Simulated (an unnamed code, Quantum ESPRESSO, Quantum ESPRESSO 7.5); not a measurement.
# Screening and band shifts of 1T-MgCl2, 1 layer

Wanted: polarisability and gap of 1T-MgCl2, 1 layer against a perpendicular field.

Main program and level: Quantum ESPRESSO 7.5; plane-wave DFT, vdW-DF-cx, GBRV ultrasoft pseudopotentials made under PBE (geometry and cross-check by the unnamed code with PAW datasets; geometry under PBE).

## (1) The structure

The cell holds 3 atoms: 2 Cl and 1 Mg. Cell: a = 3.660 Å, b = 3.660 Å, c = 19.188 Å, α = 90.0°, β = 90.0°, γ = 120.0°. It derives from MgCl2. Vacuum lies along c.

## (2) Geometry from the unnamed code

The geometry comes first, from a plane-wave PAW code, so that the later runs on this slab share one structure.

Contents of input.yaml:

```yaml
crystal:
  lattice:
    - [3.66, 0.0, 0.0]
    - [-1.83, 3.1696529779, 0.0]
    - [0.0, 0.0, 19.1879856032]
  atoms:
    - { symbol: Cl, position: [0.6666666667, 0.3333333333, 0.4429855315] }
    - { symbol: Mg, position: [0.0, 0.0, 0.5] }
    - { symbol: Cl, position: [0.3333333333, 0.6666666667, 0.5570144685] }
kpoints:
  mp_grid: { grid: [12, 12, 1] }
hamiltonian:
  xc: pbe
scf:
  occupations: { method: fermi_dirac, width: 0.05 }
  convergence: { dr2_threshold: 1.0e-08 }
efield:
  axis: 3
  dipole_correction: true
  ramp_position: 0.97
  ramp_width: 0.04
relax:
  f_tol: 0.01
  cell: { fix: [c, alpha, beta] }
output:
  write_potential: true
  write_density: true
  volumetric_format: npy
```

Started as:

```bash
$ dft run input.yaml --threads 4 --pin off --max-ram 8192MiB --backend cpu --events-out ev --progress --plain --runs-dir out
```

Numbers of over 12 decimals in the logs are rounded to 6 here.

The program printed:

```text
Warning: relax.cell: scf.convergence.dr2_threshold = 1e-8 eV is looser than the 3e-10 eV advised for a relaxation that steers and ends on the stress (1e-10 eV for each atom of the cell: 3). What an SCF threshold leaves in a stress goes as its square root, and in the free energy as the threshold itself, and one threshold admits the most on a small cell: [figures from the program's tests cut] Set scf.convergence.dr2_threshold to 3e-10 eV or tighter. The threshold is an SCF's pass mark: one that does not reach it within its budget of iterations ends unconverged, or closes short of it on a stop that the run arms, and scf.convergence.dr2_threshold's page says what that costs each kind of run
Engine: dft, aarch64-unknown-linux-gnu
Pseudopotentials: kind: paw
Pseudopotential: Cl, paw, valence charge 7, recommended cutoff 420 eV (normal), Cl.paw
Pseudopotential: Mg, paw, valence charge 10, recommended cutoff 420 eV (normal), Mg.paw
Functional definition: PBE
  parameter kappa = 0.804
  parameter beta = 0.066725
  exchange = pbe_x(kappa = kappa, mu = beta*pi^2/3)
  correlation = pbe_c(beta = beta)
Crystal: 3 atoms, lattice volume = 222.598 Å³
Basis set: ecut = 420 eV, 4337 PW (Γ), exchange–correlation on 50×50×270 points (8 copies of the dense FFT grid, shifted against one another)
Bands: 16, of which v1, the nominal top of the filled ones, is band 12 counted from 1 (11 counted from 0)
Symmetry: 6 space group operations
k-points: 19 of 144 (time reversal used)
Non-local potential: Cl, projectors of the file, l = 0: 2, l = 1: 2, l = 2: 2
Non-local potential: Mg, projectors of the file, l = 0: 3, l = 1: 2, l = 2: 1
PAW form: soft (Blöchl's): semilocal exchange-correlation on the pseudo side does not see the compensation charge
PAW one-centre angular grid: Cl, 110 points (default); XC on 64 Gauss nodes
PAW one-centre angular grid: Mg, 110 points (default); XC on 64 Gauss nodes
Initial density: superposition of atomic densities (neutral atoms: chi_scale 0, normalization atom), corrected by the library's trained network
Initial wavefunctions: pseudopotential atomic-orbital guess
Functional: x = pbe(κ = 0.804, μ = 0.219515), c = pbe(β = 0.066725)
SCF iter   1: F=—  HF=-4087.784599 eV  |F-HF|=—  |Δ(HF+E_count)|=         —  Δρ=2.86e-4  dr2=4.72e-4  ethr=1.77e-3  p=0.000 e·Å  D=5.79e-5 V/Å  ΔV_dip=-0.00 eV  dr2_dipole=4.59e-9  V_vac-E_F(+/−)=4.53/4.53 eV  ⟨swp⟩=10.6  Hψ=2220  notcnv=0
efield: sawtooth ramp at fractional position 0.9700 (set: `efield.ramp_position`, or a place that a band, a saddle search or an elastic batch's reference lends), width 0.0400; the density the first Hamiltonian is built on has a dipole p = 0.000 e·Å; the dipole correction subtracts the counter field D = 5.79e-5 V/Å, which shifts the + side's vacuum level by -0.00 eV against the − side's; the planar-averaged density in the ramp window peaks in size at 9.5e-6 e/Å³
preconditioner: auto → none  [insulator: Δε(μ)=6.155 eV  Ē_g=13.085 eV  σ=0.050 eV  W_gap=1.00  n_scr=10 (ndim 8)  ℏωp=10.0 eV  f_vac=0.707  D(μ)=0.00/eV (n_scr^D=0)  ε∞_Penn≈1.6]
SCF iter   2: F=—  HF=-4087.784558 eV  |F-HF|=—  |Δ(HF+E_count)|=   4.08e-5  Δρ=2.49e-4  dr2=2.06e-4  ethr=1.97e-6  p=0.000 e·Å  D=1.47e-5 V/Å  ΔV_dip=-0.00 eV  dr2_dipole=7.18e-10  V_vac-E_F(+/−)=4.58/4.58 eV  ⟨swp⟩=3.5  Hψ=903  notcnv=0
SCF iter   3: F=—  HF=-4087.784565 eV  |F-HF|=—  |Δ(HF+E_count)|=   6.74e-6  Δρ=1.06e-4  dr2=1.80e-5  ethr=8.59e-7  p=0.000 e·Å  D=2.71e-5 V/Å  ΔV_dip=-0.00 eV  dr2_dipole=1.25e-9  V_vac-E_F(+/−)=4.57/4.57 eV  ⟨swp⟩=2.0  Hψ=456  notcnv=0
SCF iter   4: F=—  HF=-4087.784783 eV  |F-HF|=—  |Δ(HF+E_count)|=   2.18e-4  Δρ=2.86e-5  dr2=2.94e-6  ethr=7.50e-8  p=-0.000 e·Å  D=-2.07e-5 V/Å  ΔV_dip=0.00 eV  dr2_dipole=3.30e-9  V_vac-E_F(+/−)=4.59/4.59 eV  ⟨swp⟩=2.9  Hψ=602  notcnv=0
SCF iter   5: F=—  HF=-4087.784824 eV  |F-HF|=—  |Δ(HF+E_count)|=   4.11e-5  Δρ=7.39e-6  dr2=2.27e-7  ethr=1.23e-8  p=0.000 e·Å  D=3.10e-5 V/Å  ΔV_dip=-0.00 eV  dr2_dipole=6.72e-9  V_vac-E_F(+/−)=4.59/4.59 eV  ⟨swp⟩=2.0  Hψ=462  notcnv=0
SCF iter   6: F=—  HF=-4087.784825 eV  |F-HF|=—  |Δ(HF+E_count)|=   9.67e-7  Δρ=3.71e-6  dr2=6.55e-8  ethr=9.45e-10  p=-0.000 e·Å  D=-3.23e-5 V/Å  ΔV_dip=0.00 eV  dr2_dipole=8.47e-9  V_vac-E_F(+/−)=4.59/4.59 eV  ⟨swp⟩=2.9  Hψ=613  notcnv=0
SCF iter   7: F=-4087.784825 eV  HF=-4087.784825 eV  |F-HF|=1.93e-9  |Δ(HF+E_count)|=   1.87e-8  Δρ=1.90e-6  dr2=9.16e-9  ethr=4.17e-11  p=0.000 e·Å  D=7.38e-6 V/Å  ΔV_dip=-0.00 eV  dr2_dipole=3.43e-10  V_vac-E_F(+/−)=4.59/4.59 eV  ⟨swp⟩=7.9  Hψ=2185  notcnv=0
SCF 1 converged in 7 iterations: F = -4087.784825 eV  dr2 = 9.16e-9
  greatest PAW one-centre occupation: 1.000 electrons in one spin orbital (limit 2), on the Mg atom at site 1 (counted from 0), in its partial waves of l = 0
relax step   1: F+E_penalty+E_count = -4087.78482533 eV  Δ(F+E_penalty+E_count) = +0.000e0 eV  max|allowed force component| = 2.335e0 eV/Å  Δτ_max = 0.0000 Å  P = +3.252 GPa  Ω = 222.598 Å³  fix = [c, alpha, beta]  reactions: c +3.677 GPa  (7 SCF iters, accepted)
Crystal: 3 atoms, lattice volume = 221.767 Å³
Basis set: ecut = 420 eV, 4253 PW (Γ), exchange–correlation on 50×50×270 points (8 copies of the dense FFT grid, shifted against one another)
Initial density: handed on by an earlier stage of this run
Initial wavefunctions: those handed on with the density
iter 1 solved again at ethr=4.14e-4 eV; its pass at ethr=3.10e-3 eV (dr2=9.93e-2 eV) is discarded
SCF iter   1: F=—  HF=-4088.374587 eV  |F-HF|=—  |Δ(HF+E_count)|=         —  Δρ=4.81e-3  dr2=9.24e-2  ethr=4.14e-4  p=0.000 e·Å  D=7.35e-6 V/Å  ΔV_dip=-0.00 eV  dr2_dipole=3.13e-10  V_vac-E_F(+/−)=4.83/4.83 eV  ⟨swp⟩=1.1  Hψ=2215  notcnv=0
efield: sawtooth ramp at fractional position 0.9700 (set: `efield.ramp_position`, or a place that a band, a saddle search or an elastic batch's reference lends), width 0.0400; the density the first Hamiltonian is built on has a dipole p = 0.000 e·Å; the dipole correction subtracts the counter field D = 7.35e-6 V/Å, which shifts the + side's vacuum level by -0.00 eV against the − side's; the planar-averaged density in the ramp window peaks in size at 8.7e-7 e/Å³
preconditioner: auto → none  [insulator: Δε(μ)=6.193 eV  Ē_g=12.801 eV  σ=0.050 eV  W_gap=1.00  n_scr=10 (ndim 8)  ℏωp=10.0 eV  f_vac=0.689  D(μ)=0.00/eV (n_scr^D=0)  ε∞_Penn≈1.6]
[...]
SCF 3 converged in 8 iterations: F = -4088.403433 eV  dr2 = 2.69e-10
relax step   3: F+E_penalty+E_count = -4088.40343278 eV  Δ(F+E_penalty+E_count) = -5.717e-2 eV  max|allowed force component| = 1.058e-1 eV/Å  Δτ_max = 0.0779 Å  P = +0.258 GPa  Ω = 221.224 Å³  energy of the carried Pulay correction = +1.125e-5 eV  fix = [c, alpha, beta]  reactions: c +0.210 GPa  (8 SCF iters, accepted)
[...]
relax step   4: F+E_penalty+E_count = -4088.40620576 eV  Δ(F+E_penalty+E_count) = -2.773e-3 eV  max|allowed force component| = 1.158e-2 eV/Å  Δτ_max = 0.0097 Å  P = +0.081 GPa  Ω = 222.579 Å³  energy of the carried Pulay correction = +1.569e-7 eV  fix = [c, alpha, beta]  reactions: c +0.023 GPa  (5 SCF iters, accepted)
[...]
relax step   5: F+E_penalty+E_count = -4088.40669634 eV  Δ(F+E_penalty+E_count) = -4.906e-4 eV  max|allowed force component| = 7.107e-3 eV/Å  Δτ_max = 0.0009 Å  P = +0.009 GPa  Ω = 223.825 Å³  energy of the carried Pulay correction = -9.984e-6 eV  fix = [c, alpha, beta]  reactions: c -0.014 GPa  (5 SCF iters, accepted)
Initial wavefunctions: pseudopotential atomic-orbital guess (no wavefunctions were taken with the density)
iter 1 solved again at ethr=2.34e-6 eV; its pass at ethr=3.10e-3 eV (dr2=5.61e-4 eV) is discarded
SCF iter   1: F=—  HF=-4088.406561 eV  |F-HF|=—  |Δ(HF+E_count)|=         —  Δρ=1.34e-5  dr2=1.29e-8  ethr=2.34e-6  p=0.000 e·Å  D=2.87e-6 V/Å  ΔV_dip=-0.00 eV  dr2_dipole=5.80e-11  V_vac-E_F(+/−)=5.23/5.23 eV  ⟨swp⟩=3.2  Hψ=2901  notcnv=0
efield: sawtooth ramp at fractional position 0.9700 (set: `efield.ramp_position`, or a place that a band, a saddle search or an elastic batch's reference lends), width 0.0400; the density the first Hamiltonian is built on has a dipole p = 0.000 e·Å; the dipole correction subtracts the counter field D = 2.87e-6 V/Å, which shifts the + side's vacuum level by -0.00 eV against the − side's; the planar-averaged density in the ramp window peaks in size at 1.1e-6 e/Å³
eigensolver tolerance schedule: the retry pair's looser diagonalisation over-reported the residual by 43453.32 of it (diagonalisation noise at an unbounded share of the residual, at the tolerance the schedule requests for it); recorded, not acted on — ethr = c·dr2/N_el stays at c = 1.0e-1
preconditioner: auto → none  [insulator: Δε(μ)=5.980 eV  Ē_g=12.596 eV  σ=0.050 eV  W_gap=1.00  n_scr=10 (ndim 8)  ℏωp=9.9 eV  f_vac=0.682  D(μ)=0.00/eV (n_scr^D=0)  ε∞_Penn≈1.6]
SCF iter   2: F=—  HF=-4088.406665 eV  |F-HF|=—  |Δ(HF+E_count)|=   1.04e-4  Δρ=6.74e-6  dr2=4.97e-9  ethr=4.17e-11  p=-0.000 e·Å  D=-1.98e-6 V/Å  ΔV_dip=0.00 eV  dr2_dipole=4.30e-11  V_vac-E_F(+/−)=5.23/5.23 eV  ⟨swp⟩=11.4  Hψ=2897  notcnv=0
iter 3 met the thresholds in force, and the SCF goes on: an eigenvalue changes by 34.28 meV, over its tolerance of 3.16 meV (output.eigenvalues, Limitations)
SCF iter   3: F=-4088.406703 eV  HF=-4088.406695 eV  |F-HF|=7.82e-6  |Δ(HF+E_count)|=   3.00e-5  Δρ=2.33e-6  dr2=1.51e-9  ethr=2.07e-11  p=0.000 e·Å  D=3.62e-6 V/Å  ΔV_dip=-0.00 eV  dr2_dipole=9.38e-11  V_vac-E_F(+/−)=5.23/5.23 eV  ⟨swp⟩=9.6  Hψ=2303  notcnv=0
iter 4 met the thresholds in force, and the SCF goes on: an eigenvalue changes by 3.17 meV, over its tolerance of 3.16 meV (output.eigenvalues, Limitations)
SCF iter   4: F=-4088.406703 eV  HF=-4088.406703 eV  |F-HF|=4.32e-8  |Δ(HF+E_count)|=   7.78e-6  Δρ=2.50e-7  dr2=3.38e-10  ethr=6.28e-12  p=-0.000 e·Å  D=-2.59e-6 V/Å  ΔV_dip=0.00 eV  dr2_dipole=6.95e-11  V_vac-E_F(+/−)=5.23/5.23 eV  ⟨swp⟩=8.8  Hψ=2221  notcnv=0
Mixer restart at iter 4: flushing history
SCF iter   5: F=-4088.406703 eV  HF=-4088.406703 eV  |F-HF|=2.48e-9  |Δ(HF+E_count)|=   4.41e-8  Δρ=4.85e-7  dr2=2.16e-9  ethr=1.41e-12  p=0.000 e·Å  D=8.01e-6 V/Å  ΔV_dip=-0.00 eV  dr2_dipole=5.08e-10  V_vac-E_F(+/−)=5.23/5.23 eV  ⟨swp⟩=6.7  Hψ=2009  notcnv=0
SCF 6 converged in 5 iterations: F = -4088.406703 eV  dr2 = 2.16e-9
relax step   6: F+E_penalty+E_count = -4088.40670326 eV  Δ(F+E_penalty+E_count) = -6.928e-6 eV  max|allowed force component| = 7.142e-3 eV/Å  Δτ_max = 0.0000 Å  P = +0.009 GPa  Ω = 223.825 Å³  fix = [c, alpha, beta]  reactions: c -0.014 GPa  stress off target by 2.01e-2 GPa on what of the cell is left free  SCF on the basis re-selected at this cell (its energy is not comparable with the rows above)  (5 SCF iters)
basis re-selected at this cell: Δ(F+E_penalty+E_count) = -6.928e-6 eV, ΔP = -0.000 GPa vs the last step (what re-selecting the basis moved, of the pressure what is left beyond the Pulay correction that the steps carried, after the strain that the cell walked since its last selection, with what the two solves' SCF thresholds leave and, on support functions, any second-order correction that the steps lacked; it is no m [...]
SCF converged after 5 iterations
an eigenvalue changed by more than its tolerance at an iteration that met the thresholds in force, so the SCF went on 2 times, its first undamped step at iteration 4: the last check found none over its tolerance
Free energy (F): -4088.406703 eV
Harris-Foulkes:  -4088.406703 eV  (|F-HF|=2.48e-9)
Internal energy: -4088.406703 eV  (E = F + TS)
E sigma→0 (E₀):  -4088.406703 eV
Fermi energy:    -2.189872 eV
Dipole field:    D = -0.000021 V/Å  (p = -0.000026 e·Å, saw-weighted, corrected)
Work function:   Φ+ = 5.2285 eV   Φ− = 5.2281 eV
Levels:          The Fermi level and band energies are counted from a zero that moves with the ramp; work functions are not
--- Per-component energies (eV) ---
  E_band       = -578.346050
  E_kinetic    = 399.524780
  E_local      = -10997.712690  (includes V_loc(G=0)·N_el)
  E_nonlocal   = 152.033655
  E_hartree    = 5086.515423
  E_xc         = -244.097787
  E_vxc        = -282.562135  (∫ρ·V_xc dr)
  E_paw        = -1611.459604  (= ΣΔE_a)
  E_vpaw       = -22.660103  (= ΣTr[D̂ρ^β])
  E_aug_tail   = 0.000179  (compensation charges beyond the density's cutoff)
  E_efield     = 0.000000  (sawtooth field / dipole correction)
  E_vefield    = 0.000095  (∫n·V_field dr)
  E_ewald      = 3126.789341
  E_smearing   = -0.000000  (= −TS)
  E_closure    = 0.000000  (closes the sum)
  Σ components = -4088.406703   (vs F -4088.406703, Δ=0.00e0)
--- Forces (eV/Å), atoms counted from 1 ---
  atom   1  Cl    -0.00000000    -0.00000000     0.00714499
  atom   2  Mg     0.00000000     0.00000000    -0.00004657
  atom   3  Cl    -0.00000000     0.00000000    -0.00708798
  max |Σ_I F_I| component: 1.04e-5 eV/Å
--- Stress (GPa, compression-positive) ---
        0.020115       0.000000       0.000000
        0.000000       0.020115       0.000000
       -0.000000       0.000000      -0.013979
  P = ⅓ Tr σ = 0.0088 GPa (0.088 kbar)
--- Band table (eV; the first three rows and the last of 19) ---
  k-point 0: bands = [... 8 lower, -5.6140, -5.4822, -5.2494, -5.2494, 0.7306, 1.9658, 2.8294, 2.8782]
  k-point 1: bands = [... 8 lower, -5.6687, -5.4387, -5.3773, -5.2671, 0.9704, 2.1928, 2.9257, 2.9681]
  k-point 2: bands = [... 8 lower, -5.8242, -5.8051, -5.3477, -5.3233, 1.5354, 2.6487, 3.1476, 3.2745]
  k-point 18: bands = [... 8 lower, -7.3543, -6.6530, -5.6544, -5.6544, 2.6650, 4.3065, 4.3065, 5.1944]
--- Relaxed structure (5 steps of the walk, 5 accepted, 1 SCFs on fresh bases) ---
  F+E_penalty+E_count = -4088.40670326 eV   max|allowed force component| = 7.142e-3 eV/Å   (the final SCF, on the basis selected at the relaxed cell)
  cell:  # Å, volume = 223.8251 Å³
    - [3.670070, 3.726774609003102e-19, 0]
    - [-1.835035, 3.178374, 0]
    - [0, 0, 19.1879856032]
  atoms:
    - { symbol: Cl, position: [0.666667, 0.333333, 0.428317] }
    - { symbol: Mg, position: [0, 0, 0.500000] }
    - { symbol: Cl, position: [0.333333, 0.666667, 0.571684] }
```

It took 17 s on 4 threads of Arm Neoverse N1, shared host; peak memory 0.46 GiB; 66 s of CPU time.

The steps of the relaxation:

```
step  energy less that of the first step (eV)  largest force component (eV/Å)  pressure (GPa)  volume (Å³)
   1                                   0.0000                          2.3347            3.25       222.60
   2                                  -0.5614                          0.6615            0.97       221.77
   3                                  -0.6186                          0.1058            0.26       221.22
   4                                  -0.6214                          0.0116            0.08       222.58
   5                                  -0.6219                          0.0071            0.01       223.83
  6*                                  -0.6219                          0.0071            0.01       223.83
```

Relaxation steps marked * repeat the geometry before them on a plane-wave basis chosen anew for their cell, so energy and pressure can jump there.

Forces are held to the 6 operations that the run works with; a distortion that breaks them can't arise in this run.

```
cell as run  before  after  change
      a (Å)   3.660  3.670  +0.3 %
      b (Å)   3.660  3.670  +0.3 %
```

The atoms that moved most (Å, along periodic axes as changes of fractional coordinates times the final cell, across vacuum about the mean position):

```
atom     dx     dy      dz  length
 Cl3  0.000  0.000   0.281   0.281
 Cl1  0.000  0.000  -0.281   0.281
```

The relaxed structure:

```xyz
3
Lattice="3.6701 0.0000 0.0000 -1.8350 3.1784 0.0000 0.0000 0.0000 19.1880" Properties=species:S:1:pos:R:3
Cl    1.8350    1.0595    8.2185
Mg    0.0000    0.0000    9.5940
Cl    0.0000    2.1189   10.9695
```

Numbers from this step:

- free energy: -4088.4067 eV
- Fermi energy: -2.190 eV
- gap by band count: 5.980 eV
- symmetry operations: 6
- dipole along the normal: -2.55e-5 e·Å
- vacuum level at the upper face over a Fermi level inside the gap: 5.229 eV
- vacuum level at the lower face over a Fermi level inside the gap: 5.228 eV

(Continued in part 2 of 6.)

[Logs are printed without paths, hosts, clocks, repeated set-up lines and the standing remarks that a program may print on its own settings, such as how far it seeks lower states.]

[Hosts, paths, dates, database ids (printed as entryN), source tags and the programs' standing remarks are cut or masked in the printed files.]

[Maps of the electrostatic potential energy from the unnamed code leave out the sawtooth potential of an applied field or a dipole correction, so their vacuum need not be flat; planar profiles and work functions include it.]
